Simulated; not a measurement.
# Phonon-limited resistivity of YbCu4Ni (F-43m)

Aim: how strongly do electrons couple to phonons in YbCu4Ni (F-43m), and what resistivity does that give?

Main program and level: unnamed code; DFT PBEsol, scalar-relativistic, plane waves, PAW; PAW set soft_1.

## Step 1: Starting point

The structure is cubic, space group F-43m (No. 216). Conventional cell: a = 6.895 Å, b = 6.895 Å, c = 6.895 Å, α = 90.00°, β = 90.00°, γ = 90.00°. Nearest to Yb lie 12 Cu at 2.86 Å and 4 Ni at 2.99 Å. Nearest to Cu lie 6 Cu at 2.42 to 2.45 Å and 3 Ni at 2.86 Å and 3 Yb at 2.86 Å. Ni has 12 Cu at 2.86 Å and 4 Yb at 2.99 Å nearest. Farther neighbours are not listed.

## Step 2: Relaxing cell and atoms

Lattice constant and positions set the bands and the force constants, so the cell is relaxed first.

File input.yaml:

```yaml
crystal:
  lattice:
    - [0.0, 3.447271, 3.447271]
    - [3.447271, 0.0, 3.447271]
    - [3.447271, 3.447271, 0.0]
  atoms:
    - { symbol: Yb, position: [0.0, 0.0, 0.0] }
    - { symbol: Cu, position: [0.37569467, 0.37569467, 0.37569467] }
    - { symbol: Cu, position: [0.872916, 0.37569467, 0.37569467] }
    - { symbol: Cu, position: [0.37569467, 0.37569467, 0.872916] }
    - { symbol: Cu, position: [0.37569467, 0.872916, 0.37569467] }
    - { symbol: Ni, position: [0.75, 0.75, 0.75] }
kpoints:
  mp_grid: { grid: [6, 6, 6] }
hamiltonian:
  xc: pbesol
  pseudopotentials: { kind: paw, paw: { folder: soft_1 }, xc_functional: pbe }
scf:
  occupations: { method: gaussian, width: 0.1 }
output:
  forces: true
  stress: true
  eigenvalues: true
relax:
  adjacent_minimum: "off"
  f_tol: 0.005
  max_steps: 80
  cell: { stress_tol: 0.05 }
```

Command:

```
$ dft run input.yaml --threads 8 --pin off --max-ram 20480MiB --backend cpu --events-out ev --progress --plain --runs-dir out
```

Numbers of over 12 decimals in the logs are rounded to 6 here.

What it wrote:

```text
Engine: dft, x86_64-unknown-linux-gnu
Pseudopotentials: kind: paw
Pseudopotential: Yb, paw, valence charge 24, recommended cutoff 420 eV (normal), soft_1/Yb.paw
Pseudopotential: Cu, paw, valence charge 19, recommended cutoff 420 eV (normal), soft_1/Cu.paw
Pseudopotential: Ni, paw, valence charge 18, recommended cutoff 420 eV (normal), soft_1/Ni.paw
Functional definition: PBEsol
  exchange = pbesol_x
  correlation = pbesol_c
Crystal: 6 atoms, lattice volume = 81.933 Å³
Basis set: ecut = 420 eV, 1639 PW (Γ), exchange–correlation on 72×72×72 points (8 copies of the dense FFT grid, shifted against one another)
Bands: 71, of which v1, the nominal top of the filled ones, is band 59 counted from 1 (58 counted from 0)
Symmetry: 24 space group operations
Space group: F-43m (ITA 216), of the structure as read, at distance tolerance 4.3e-5 Å
k-points: 16 of 216 (time reversal used)
Non-local potential: Yb, projectors of the file, l = 0: 3, l = 1: 2, l = 2: 2, l = 3: 3
Non-local potential: Cu, projectors of the file, l = 0: 3, l = 1: 2, l = 2: 3, l = 3: 1
Non-local potential: Ni, projectors of the file, l = 0: 3, l = 1: 2, l = 2: 3, l = 3: 1
PAW form: soft (Blöchl's): semilocal exchange-correlation on the pseudo side does not see the compensation charge
PAW frozen core: Yb, regenerated for the run's functional, and the local potential with it (the file was generated under x = pbe(κ = 0.804, μ = 0.219515), c = pbe(β = 0.066725))
PAW frozen core: Cu, regenerated for the run's functional, and the local potential with it (the file was generated under x = pbe(κ = 0.804, μ = 0.219515), c = pbe(β = 0.066725))
PAW frozen core: Ni, regenerated for the run's functional, and the local potential with it (the file was generated under x = pbe(κ = 0.804, μ = 0.219515), c = pbe(β = 0.066725))
PAW one-centre angular grid: Yb, 590 points (default); XC on 64 Gauss nodes
PAW one-centre angular grid: Cu, 590 points (default); XC on 64 Gauss nodes
PAW one-centre angular grid: Ni, 590 points (default); XC on 64 Gauss nodes
Initial density: superposition of atomic densities (chi_scale 0.1, normalization cell, long waves kept (reshape's long-wave potential 0.00 eV rms))
Initial wavefunctions: pseudopotential atomic-orbital guess
Functional: x = pbesol(κ = 0.804, μ = 0.123457), c = pbesol(β = 0.046)
SCF iter   1: F=—  HF=-45849.310528 eV  |F-HF|=—  |Δ(HF+E_count)|=         —  Δρ=4.46e-1  dr2=1.26e2  ethr=3.10e-3  ⟨swp⟩=5.6  Hψ=4731  notcnv=0  defer=11
preconditioner: auto → Kerker (q_TF=auto, 2.899 Å⁻¹)  [metal: Δε(μ)=0.057 eV  Ē_g=8.752 eV  σ=0.100 eV  W_gap=0.32  n_scr=26 (ndim 8)  ℏωp=35.8 eV  f_vac=0.000  D(μ)=4.08/eV (n_scr^D=26)]
SCF iter   2: F=—  HF=-45839.784847 eV  |F-HF|=—  |Δ(HF+E_count)|=    9.53e0  Δρ=1.34e-1  dr2=1.24e1  ethr=3.10e-3  ⟨swp⟩=3.2  Hψ=2443  notcnv=0  defer=76
preconditioner: auto → Resta (q_TF=auto, 2.899 Å⁻¹)  ε∞=17.3  [insulator: Δε(μ)=0.118 eV  Ē_g=8.866 eV  σ=0.100 eV  W_gap=0.59  n_scr=26 (ndim 8)  ℏωp=35.8 eV  f_vac=0.000  D(μ)=3.11/eV (n_scr^D=26)  ε∞_Penn≈17.3]
SCF iter   3: F=—  HF=-45837.727526 eV  |F-HF|=—  |Δ(HF+E_count)|=    2.06e0  Δρ=5.24e-2  dr2=2.23e0  ethr=3.10e-3  ⟨swp⟩=2.9  Hψ=2323  notcnv=0  defer=77
SCF iter   4: F=—  HF=-45837.382950 eV  |F-HF|=—  |Δ(HF+E_count)|=   3.45e-1  Δρ=2.12e-2  dr2=3.18e-1  ethr=1.89e-3  ⟨swp⟩=3.0  Hψ=2070  notcnv=0  defer=77
SCF iter   5: F=—  HF=-45837.377541 eV  |F-HF|=—  |Δ(HF+E_count)|=   5.41e-3  Δρ=1.34e-2  dr2=7.97e-2  ethr=2.70e-4  ⟨swp⟩=2.2  Hψ=2274  notcnv=0  defer=73
SCF iter   6: F=—  HF=-45837.374205 eV  |F-HF|=—  |Δ(HF+E_count)|=   3.34e-3  Δρ=7.27e-3  dr2=4.21e-2  ethr=6.75e-5  ⟨swp⟩=2.0  Hψ=1455  notcnv=0  defer=73
SCF iter   7: F=—  HF=-45837.373161 eV  |F-HF|=—  |Δ(HF+E_count)|=   1.04e-3  Δρ=1.57e-3  dr2=2.17e-3  ethr=3.57e-5  ⟨swp⟩=1.9  Hψ=1680  notcnv=0  defer=73
SCF iter   8: F=—  HF=-45837.372452 eV  |F-HF|=—  |Δ(HF+E_count)|=   7.09e-4  Δρ=1.28e-3  dr2=1.46e-3  ethr=1.84e-6  ⟨swp⟩=2.1  Hψ=1878  notcnv=0  defer=73
SCF iter   9: F=—  HF=-45837.372344 eV  |F-HF|=—  |Δ(HF+E_count)|=   1.08e-4  Δρ=8.44e-4  dr2=5.43e-4  ethr=1.24e-6  ⟨swp⟩=1.3  Hψ=1072  notcnv=0  defer=73
SCF iter  10: F=—  HF=-45837.372297 eV  |F-HF|=—  |Δ(HF+E_count)|=   4.65e-5  Δρ=1.94e-4  dr2=2.97e-5  ethr=4.60e-7  ⟨swp⟩=1.9  Hψ=1269  notcnv=0  defer=73
SCF iter  11: F=—  HF=-45837.372296 eV  |F-HF|=—  |Δ(HF+E_count)|=   1.34e-6  Δρ=2.16e-5  dr2=2.88e-7  ethr=2.52e-8  ⟨swp⟩=2.1  Hψ=1875  notcnv=0  defer=73
SCF iter  12: F=-45837.372296 eV  HF=-45837.372296 eV  |F-HF|=2.60e-8  |Δ(HF+E_count)|=   6.77e-8  Δρ=4.94e-6  dr2=1.81e-8  ethr=8.47e-11  ⟨swp⟩=13.9  Hψ=7310  notcnv=0
SCF 1 converged in 12 iterations: F = -45837.372296 eV  dr2 = 1.81e-8
  greatest PAW one-centre occupation: 1.001 electrons in one spin orbital (limit 2), on the Ni atom at site 5 (counted from 0), in its partial waves of l = 1
relax step   1: F+E_penalty+E_count = -45837.37229605 eV  Δ(F+E_penalty+E_count) = +0.000e0 eV  max|allowed force component| = 6.217e-2 eV/Å  Δτ_max = 0.0000 Å  P = -1.873 GPa  Ω = 81.933 Å³  (12 SCF iters, dr2 threshold 1.00e-7 eV, accepted)
Crystal: 6 atoms, lattice volume = 81.066 Å³
Basis set: ecut = 420 eV, 1591 PW (Γ), exchange–correlation on 72×72×72 points (8 copies of the dense FFT grid, shifted against one another)
Initial density: handed on by an earlier stage of this run
Initial wavefunctions: those handed on with the density
iter 1 solved again at ethr=2.06e-5 eV; its pass at ethr=3.10e-3 eV (dr2=2.43e-2 eV) is discarded
SCF iter   1: F=—  HF=-45837.382792 eV  |F-HF|=—  |Δ(HF+E_count)|=         —  Δρ=6.09e-3  dr2=2.42e-2  ethr=2.06e-5  ⟨swp⟩=2.0  Hψ=4534  notcnv=0
preconditioner: auto → Kerker (q_TF=auto, 2.904 Å⁻¹)  [metal: Δε(μ)=0.065 eV  Ē_g=9.386 eV  σ=0.100 eV  W_gap=0.35  n_scr=26 (ndim 8)  ℏωp=36.0 eV  f_vac=0.000  D(μ)=4.32/eV (n_scr^D=50)]
SCF iter   2: F=—  HF=-45837.380255 eV  |F-HF|=—  |Δ(HF+E_count)|=   2.54e-3  Δρ=2.31e-3  dr2=4.42e-3  ethr=2.06e-5  ⟨swp⟩=1.0  Hψ=1136  notcnv=0
SCF iter   3: F=—  HF=-45837.379997 eV  |F-HF|=—  |Δ(HF+E_count)|=   2.58e-4  Δρ=6.58e-4  dr2=4.20e-4  ethr=3.74e-6  ⟨swp⟩=2.1  Hψ=1386  notcnv=0
SCF iter   4: F=—  HF=-45837.379972 eV  |F-HF|=—  |Δ(HF+E_count)|=   2.54e-5  Δρ=2.21e-4  dr2=7.90e-5  ethr=3.56e-7  ⟨swp⟩=2.0  Hψ=1868  notcnv=0
SCF iter   5: F=—  HF=-45837.379988 eV  |F-HF|=—  |Δ(HF+E_count)|=   1.68e-5  Δρ=5.52e-4  dr2=1.20e-4  ethr=6.69e-8  ⟨swp⟩=2.6  Hψ=2113  notcnv=0
SCF iter   6: F=—  HF=-45837.379959 eV  |F-HF|=—  |Δ(HF+E_count)|=   2.95e-5  Δρ=9.80e-5  dr2=5.38e-6  ethr=6.69e-8  ⟨swp⟩=2.0  Hψ=1800  notcnv=0
SCF iter   7: F=—  HF=-45837.379957 eV  |F-HF|=—  |Δ(HF+E_count)|=   1.78e-6  Δρ=3.96e-5  dr2=1.38e-6  ethr=4.56e-9  ⟨swp⟩=2.0  Hψ=2075  notcnv=0
SCF iter   8: F=—  HF=-45837.379957 eV  |F-HF|=—  |Δ(HF+E_count)|=   1.46e-7  Δρ=4.18e-5  dr2=7.06e-7  ethr=5.08e-10  ⟨swp⟩=6.9  Hψ=5701  notcnv=0
SCF iter   9: F=-45837.379957 eV  HF=-45837.379957 eV  |F-HF|=6.80e-8  |Δ(HF+E_count)|=   3.69e-7  Δρ=1.09e-5  dr2=5.00e-8  ethr=5.08e-10  ⟨swp⟩=6.8  Hψ=5626  notcnv=0
SCF 2 converged in 9 iterations: F = -45837.379957 eV  dr2 = 5.00e-8
relax step   2: F+E_penalty+E_count = -45837.37995661 eV  Δ(F+E_penalty+E_count) = -7.661e-3 eV  max|allowed force component| = 4.129e-2 eV/Å  Δτ_max = 0.0014 Å  P = -0.579 GPa  Ω = 81.066 Å³  energy of the carried Pulay correction = +4.818e-4 eV  (9 SCF iters, dr2 threshold 6.00e-7 eV, accepted)
Crystal: 6 atoms, lattice volume = 80.675 Å³
iter 1 solved again at ethr=4.45e-6 eV; its pass at ethr=3.10e-3 eV (dr2=5.25e-3 eV) is discarded
SCF iter   1: F=—  HF=-45837.381821 eV  |F-HF|=—  |Δ(HF+E_count)|=         —  Δρ=2.83e-3  dr2=5.19e-3  ethr=4.45e-6  ⟨swp⟩=2.0  Hψ=4437  notcnv=0
preconditioner: auto → Kerker (q_TF=auto, 2.907 Å⁻¹)  [metal: Δε(μ)=0.062 eV  Ē_g=9.428 eV  σ=0.100 eV  W_gap=0.34  n_scr=26 (ndim 8)  ℏωp=36.0 eV  f_vac=0.000  D(μ)=4.24/eV (n_scr^D=50)]
SCF iter   2: F=—  HF=-45837.381290 eV  |F-HF|=—  |Δ(HF+E_count)|=   5.31e-4  Δρ=1.09e-3  dr2=9.73e-4  ethr=4.40e-6  ⟨swp⟩=1.0  Hψ=1136  notcnv=0
SCF iter   3: F=—  HF=-45837.381247 eV  |F-HF|=—  |Δ(HF+E_count)|=   4.35e-5  Δρ=3.07e-4  dr2=9.29e-5  ethr=8.25e-7  ⟨swp⟩=2.2  Hψ=1454  notcnv=0
SCF iter   4: F=—  HF=-45837.381224 eV  |F-HF|=—  |Δ(HF+E_count)|=   2.26e-5  Δρ=1.03e-4  dr2=1.77e-5  ethr=7.88e-8  ⟨swp⟩=2.1  Hψ=1920  notcnv=0
SCF iter   5: F=—  HF=-45837.381228 eV  |F-HF|=—  |Δ(HF+E_count)|=   3.55e-6  Δρ=2.56e-4  dr2=2.61e-5  ethr=1.50e-8  ⟨swp⟩=2.6  Hψ=2134  notcnv=0
SCF iter   6: F=—  HF=-45837.381221 eV  |F-HF|=—  |Δ(HF+E_count)|=   6.57e-6  Δρ=3.83e-5  dr2=9.69e-7  ethr=1.50e-8  ⟨swp⟩=2.0  Hψ=1816  notcnv=0
SCF iter   7: F=-45837.381221 eV  HF=-45837.381221 eV  |F-HF|=4.94e-7  |Δ(HF+E_count)|=   2.33e-7  Δρ=1.73e-5  dr2=2.83e-7  ethr=5.08e-10  ⟨swp⟩=7.6  Hψ=6339  notcnv=0
SCF 3 converged in 7 iterations: F = -45837.381221 eV  dr2 = 2.83e-7
relax step   3: F+E_penalty+E_count = -45837.38122058 eV  Δ(F+E_penalty+E_count) = -1.264e-3 eV  max|allowed force component| = 6.351e-3 eV/Å  Δτ_max = 0.0023 Å  P = +0.037 GPa  Ω = 80.675 Å³  energy of the carried Pulay correction = +7.012e-4 eV  (7 SCF iters, dr2 threshold 6.00e-7 eV, accepted)
[...]
relax step   4: F+E_penalty+E_count = -45837.38122077 eV  Δ(F+E_penalty+E_count) = -1.849e-7 eV  max|allowed force component| = 5.920e-4 eV/Å  Δτ_max = 0.0004 Å  P = +0.004 GPa  Ω = 80.697 Å³  energy of the carried Pulay correction = +6.892e-4 eV  (6 SCF iters, dr2 threshold 2.52e-9 eV, accepted)
Initial wavefunctions: pseudopotential atomic-orbital guess (no wavefunctions were taken with the density)
iter 1 solved again at ethr=6.53e-10 eV; its pass at ethr=3.10e-3 eV (dr2=7.71e-7 eV) is discarded
SCF iter   1: F=—  HF=-45837.380562 eV  |F-HF|=—  |Δ(HF+E_count)|=         —  Δρ=2.11e-5  dr2=5.68e-8  ethr=6.53e-10  ⟨swp⟩=6.4  Hψ=10307  notcnv=0
preconditioner: auto → Kerker (q_TF=auto, 2.907 Å⁻¹)  [metal: Δε(μ)=0.059 eV  Ē_g=9.436 eV  σ=0.100 eV  W_gap=0.32  n_scr=26 (ndim 8)  ℏωp=36.0 eV  f_vac=0.000  D(μ)=4.19/eV (n_scr^D=50)]
SCF iter   2: F=—  HF=-45837.380551 eV  |F-HF|=—  |Δ(HF+E_count)|=   1.08e-5  Δρ=2.83e-5  dr2=3.89e-7  ethr=4.82e-11  ⟨swp⟩=2.9  Hψ=2233  notcnv=0
SCF iter   3: F=—  HF=-45837.380551 eV  |F-HF|=—  |Δ(HF+E_count)|=   4.36e-8  Δρ=8.92e-6  dr2=3.12e-8  ethr=4.82e-11  ⟨swp⟩=2.0  Hψ=2077  notcnv=0
SCF iter   4: F=—  HF=-45837.380551 eV  |F-HF|=—  |Δ(HF+E_count)|=   2.26e-8  Δρ=3.48e-6  dr2=9.08e-9  ethr=2.65e-11  ⟨swp⟩=3.0  Hψ=2237  notcnv=0
SCF iter   5: F=—  HF=-45837.380551 eV  |F-HF|=—  |Δ(HF+E_count)|=   4.85e-9  Δρ=1.27e-6  dr2=1.34e-9  ethr=7.70e-12  ⟨swp⟩=2.0  Hψ=1769  notcnv=0
SCF iter   6: F=—  HF=-45837.380551 eV  |F-HF|=—  |Δ(HF+E_count)|=  6.55e-11  Δρ=5.49e-7  dr2=3.06e-10  ethr=1.14e-12  ⟨swp⟩=2.0  Hψ=1968  notcnv=0
SCF iter   7: F=—  HF=-45837.380551 eV  |F-HF|=—  |Δ(HF+E_count)|=  1.46e-11  Δρ=3.03e-7  dr2=9.54e-11  ethr=1.00e-12  ⟨swp⟩=1.9  Hψ=1245  notcnv=0
SCF iter   8: F=-45837.380551 eV  HF=-45837.380551 eV  |F-HF|=7.28e-12  |Δ(HF+E_count)|=  2.18e-11  Δρ=6.70e-8  dr2=3.68e-12  ethr=1.00e-12  ⟨swp⟩=6.7  Hψ=5694  notcnv=0
SCF 5 converged in 8 iterations: F = -45837.380551 eV  dr2 = 3.68e-12
relax step   5: F+E_penalty+E_count = -45837.38055139 eV  Δ(F+E_penalty+E_count) = +6.694e-4 eV  max|allowed force component| = 5.850e-4 eV/Å  Δτ_max = 0.0000 Å  P = +0.006 GPa  Ω = 80.697 Å³  stress off target by 6.27e-3 GPa  SCF on the basis re-selected at this cell (its energy is not comparable with the rows above)  (8 SCF iters)
basis re-selected at this cell: Δ(F+E_penalty+E_count) = +6.694e-4 eV, ΔP = +0.003 GPa vs the last step (what re-selecting the basis moved, of the pressure what is left beyond the Pulay correction that the steps carried, after the strain that the cell walked since its last selection, with what the two solves' SCF thresholds leave and, on support functions, any second-order correction that the steps lacked; it is no m [...]
SCF converged after 8 iterations
Free energy (F): -45837.380551 eV
Harris-Foulkes:  -45837.380551 eV  (|F-HF|=7.28e-12)
Internal energy: -45837.359605 eV  (E = F + TS)
E sigma→0 (E₀):  -45837.370078 eV
Entropy (-TS):   -0.020947 eV (-3.491 meV/atom)
Fermi energy:    16.561517 eV
--- Per-component energies (eV) ---
  E_band       = -1618.472960
  E_kinetic    = 1751.032826
  E_local      = -26806.819102  (includes V_loc(G=0)·N_el)
  E_nonlocal   = 4382.222301
  E_hartree    = 11759.033791
  E_xc         = -552.464560
  E_vxc        = -695.768715  (∫ρ·V_xc dr)
  E_paw        = -16128.970453  (= ΣΔE_a)
  E_vpaw       = -3767.212386  (= ΣTr[D̂ρ^β])
  E_aug_tail   = 0.004657  (compensation charges beyond the density's cutoff)
  E_ewald      = -20243.548381
  E_core_change = 2.149318  (= ΣΔE_core)
  E_smearing   = -0.020947  (= −TS)
  E_closure    = -0.000000  (closes the sum)
  Σ components = -45837.380551   (vs F -45837.380551, Δ=0.00e0)
--- Forces (eV/Å), atoms counted from 1 ---
  atom   1  Yb     0.00000000    -0.00000000     0.00000000
  atom   2  Cu     0.00058495     0.00058495     0.00058495
  atom   3  Cu     0.00058495    -0.00058495    -0.00058495
  atom   4  Cu    -0.00058495    -0.00058495     0.00058495
  atom   5  Cu    -0.00058495     0.00058495    -0.00058495
  atom   6  Ni     0.00000000    -0.00000000    -0.00000000
  max |Σ_I F_I| component: 1.08e-16 eV/Å
--- Stress (GPa, compression-positive) ---
        0.006274       0.000000       0.000000
        0.000000       0.006274      -0.000000
        0.000000      -0.000000       0.006274
  P = ⅓ Tr σ = 0.0063 GPa (0.063 kbar)
--- Band table (eV; the first three rows and the last of 16) ---
  k-point 0: bands = [... 55 lower, 16.2791, 16.2791, 16.7137, 16.7183, 16.7183, 16.7183, 18.8765, 18.8765, ... 8 higher]
  k-point 1: bands = [... 55 lower, 16.2928, 16.2928, 16.2957, 16.7922, 16.7922, 17.2209, 18.8624, 18.8624, ... 8 higher]
  k-point 2: bands = [... 55 lower, 16.3026, 16.3026, 16.3106, 17.0284, 17.0284, 17.2107, 19.0264, 19.0264, ... 8 higher]
  k-point 15: bands = [... 55 lower, 16.3149, 16.3226, 16.3312, 16.3726, 16.3801, 17.9557, 19.3046, 20.0690, ... 8 higher]
--- Relaxed structure (4 steps of the walk, 4 accepted, 1 SCFs on fresh bases) ---
  F+E_penalty+E_count = -45837.38055139 eV   max|allowed force component| = 5.850e-4 eV/Å   (the final SCF, on the basis selected at the relaxed cell)
  cell:  # Å, volume = 80.6965 Å³
    - [0, 3.429849, 3.429849]
    - [3.429849, 0, 3.429849]
    - [3.429849, 3.429849, 0]
  atoms:
    - { symbol: Yb, position: [-4.614135271580099e-18, -4.6167561905922836e-18, -4.629860785653194e-18] }
    - { symbol: Cu, position: [0.376039, 0.376039, 0.376039] }
    - { symbol: Cu, position: [0.871884, 0.376039, 0.376039] }
    - { symbol: Cu, position: [0.376039, 0.376039, 0.871884] }
    - { symbol: Cu, position: [0.376039, 0.871884, 0.376039] }
    - { symbol: Ni, position: [0.75, 0.75, 0.75] }
```

Run time: 13 s. Hardware: 8 threads of Intel Xeon at 2.70GHz, shared host; peak memory 0.68 GiB; 74 s of CPU time.

This run has no spin polarisation, although Ni can carry a moment.

Step by step:

```csv
step,energy less that of the first step (eV),largest force component (eV/Å),pressure (GPa),volume (Å³)
1,0.0000,0.0622,-1.87,81.93
2,-0.0077,0.0413,-0.58,81.07
3,-0.0089,0.0064,0.04,80.68
4,-0.0089,0.0006,0.00,80.70
5*,-0.0083,0.0006,0.01,80.70
```

Relaxation steps marked * repeat the geometry before them on a plane-wave basis chosen anew for their cell, so energy and pressure can jump there.

The run keeps the 24 symmetry operations that it works with, so distortions that break them were not tested.

```csv
"conventional cell, symmetrised",before,after,change
a (Å),6.895,6.860,-0.5 %
b (Å),6.895,6.860,-0.5 %
c (Å),6.895,6.860,-0.5 %
volume (Å³/atom),13.66,13.45,-1.5 %
```

The relaxed structure:

```xyz
6
Lattice="0.0000 3.4298 3.4298 3.4298 0.0000 3.4298 3.4298 3.4298 0.0000" Properties=species:S:1:pos:R:3 pbc="T T T"
Yb    0.0000    0.0000    0.0000
Cu    2.5795    2.5795    2.5795
Cu    2.5795    4.2802    4.2802
Cu    4.2802    4.2802    2.5795
Cu    4.2802    2.5795    4.2802
Ni    5.1448    5.1448    5.1448
```

Numbers from this step:

```
pressure          : 0.006274 GPa
volume per atom   : 13.45 Å³/atom
metallic on mesh  : yes
gap on the k-mesh : 0 eV
```

The largest force is now 5.8e-4 eV/Å and the largest stress component 0.0063 GPa.

## Step 3: Relaxing tightly for phonons

Phonons are second derivatives about the minimum, so the remaining forces must be small: the thresholds are tightened.

File input.yaml:

```yaml
crystal:
  lattice:
    - [0.0, 3.4298485007, 3.4298485007]
    - [3.4298485007, 0.0, 3.4298485007]
    - [3.4298485007, 3.4298485007, 0.0]
  atoms:
    - { symbol: Yb, position: [0.0, 0.0, 0.0] }
    - { symbol: Cu, position: [0.3760387834, 0.3760387834, 0.3760387834] }
    - { symbol: Cu, position: [0.8718836499, 0.3760387834, 0.3760387834] }
    - { symbol: Cu, position: [0.3760387834, 0.3760387834, 0.8718836499] }
    - { symbol: Cu, position: [0.3760387834, 0.8718836499, 0.3760387834] }
    - { symbol: Ni, position: [0.75, 0.75, 0.75] }
kpoints:
  mp_grid: { grid: [8, 8, 8] }
hamiltonian:
  xc: pbesol
  pseudopotentials: { kind: paw, paw: { folder: soft_1 }, xc_functional: pbe }
scf:
  occupations: { method: methfessel_paxton, width: 0.2 }
output:
  forces: true
  stress: true
  eigenvalues: true
relax:
  adjacent_minimum: "off"
  f_tol: 0.001
  max_steps: 60
  cell: { stress_tol: 0.01 }
```

What it wrote:

```text
[the first part of the log is left out]
  E_closure    = 0.000000  (closes the sum)
  Σ components = -45837.303190   (vs F -45837.303190, Δ=0.00e0)
--- Forces (eV/Å), atoms counted from 1 ---
  atom   1  Yb     0.00000000    -0.00000000     0.00000000
  atom   2  Cu    -0.00044998    -0.00044998    -0.00044998
  atom   3  Cu    -0.00044998     0.00044998     0.00044998
  atom   4  Cu     0.00044998     0.00044998    -0.00044998
  atom   5  Cu     0.00044998    -0.00044998     0.00044998
[...]
--- Band table (eV; the first three rows and the last of 29) ---
[...]
--- Relaxed structure (3 steps of the walk, 3 accepted, 1 SCFs on fresh bases) ---
[...]
cell:  # Å, volume = 80.6285 Å³
    - [0, 3.428885, 3.428885]
    - [3.428885, 0, 3.428885]
    - [3.428885, 3.428885, 0]
  atoms:
[...]
- { symbol: Cu, position: [0.376013, 0.376013, 0.376013] }
    - { symbol: Cu, position: [0.871962, 0.376013, 0.376013] }
    - { symbol: Cu, position: [0.376013, 0.376013, 0.871962] }
    - { symbol: Cu, position: [0.376013, 0.871962, 0.376013] }
    - { symbol: Ni, position: [0.75, 0.75, 0.75] }
[key lines of the parts left out:]
P = ⅓ Tr σ = 0.0015 GPa (0.015 kbar)
```

Wall time 15 s (8 threads); peak memory 0.7 GiB; 97 s of CPU time.

Little changed from the start: no atom moved by 0.005 Å and no cell edge by 0.1 %.

This step gave:

| Item | Value |
| --- | --- |
| pressure | 0.001543 GPa |
| volume per atom | 13.44 Å³/atom |

The largest force is now 4.5e-4 eV/Å and the largest stress component 0.0015 GPa, small enough for phonons.

[end of part 1 of 3]

[Logs are printed without paths, hosts, clocks, repeated set-up lines and the standing remarks that a program may print on its own settings, such as how far it seeks lower states.]

[Hosts, paths, dates, database ids (printed as entryN), source tags and the programs' standing remarks are cut or masked in the printed files.]
